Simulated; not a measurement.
# A thicker film of Na2S (110) from two thinner ones

In a field along its normal an insulating film takes a dipole p. Written as a length, p/(ε₀AE), it should grow by 1 − 1/ε for each ångström added.

**Method.** Plane waves with PAW datasets (the program's set soft_2), PBE; antifluorite films relaxed at a bulk in-plane lattice constant near the measured one, then held in weak fields of both signs with a dipole correction (A is the cell's area, E the outer field).

| run | distance between the outer atoms (Å) | p/(ε₀AE) (Å) |
| --- | --- | --- |
| 4 units | 6.840 | 7.437 |
| 6 units | 11.494 | 10.759 |
| 9 units | 18.478 | ? |

**Question.** What value belongs in the row marked “?”, and how far can the other rows tell?

Two rows fix a line: slope = (10.759 − 7.437) / (11.494 − 6.840) = 0.7138, intercept 2.5546. That slope means ε = 1/(1 − 0.7138) = 3.49. At 18.478 it gives 0.7138 × 18.478 + 2.5546 = 15.744 Å, beyond the rows fitted. Rounding of the rows alone allows about ±0.003 Å there; two rows can't show whether the line holds.

The run itself gives 15.740 Å: a miss of −0.004 Å, or 0.0 % of the value. The length is met to within 1 %, though ε is more sensitive than the length: the two thickest films give ε = 3.49.

**Limits.** This is the electronic response alone. A unit is one step of the cut along the normal (a plane, a pair of planes or a cell), and the layers relax along it, away from their bulk spacing where the functional's lattice constant differs from the one held.

Measured cost of this study's runs, whether or not they are used above (Na2S), all on 4 threads of Arm Neoverse V1, shared host:

| run | level | atoms | k-mesh | cutoff | runs | wall time |
| --- | --- | --- | --- | --- | --- | --- |
| relaxation of atoms | PBE | 12 | 6×4×1 | 420 eV | 3 | 37 to 75 s each |
| SCF | PBE | 12 | 6×4×1 | 420 eV | 2 | 16 s each |
| relaxation of atoms | PBE | 18 | 6×4×1 | 420 eV | 1 | 2.2 min |
| SCF | PBE | 18 | 6×4×1 | 420 eV | 2 | 34 s each |
| relaxation of atoms and DOS | PBE | 27 | 6×4×1 | 420 eV | 1 | 4.7 min |
| SCF | PBE | 27 | 6×4×1 | 420 eV | 2 | 77 to 78 s each |
| relaxation of atoms | PBE | 27 | 6×4×1 | 420 eV | 2 | 2.3 min each |
| SCF and bands | PBE | 3 | 8×8×8 | 420 eV | 1 | 1.2 s |
| align-bands (post-processing) | PBE | 27 | – | – | 2 | 0.06 to 0.08 s each |
| SCF | HSE06 | 3 | 6×6×6 | 420 eV | 1 | 6.8 s |
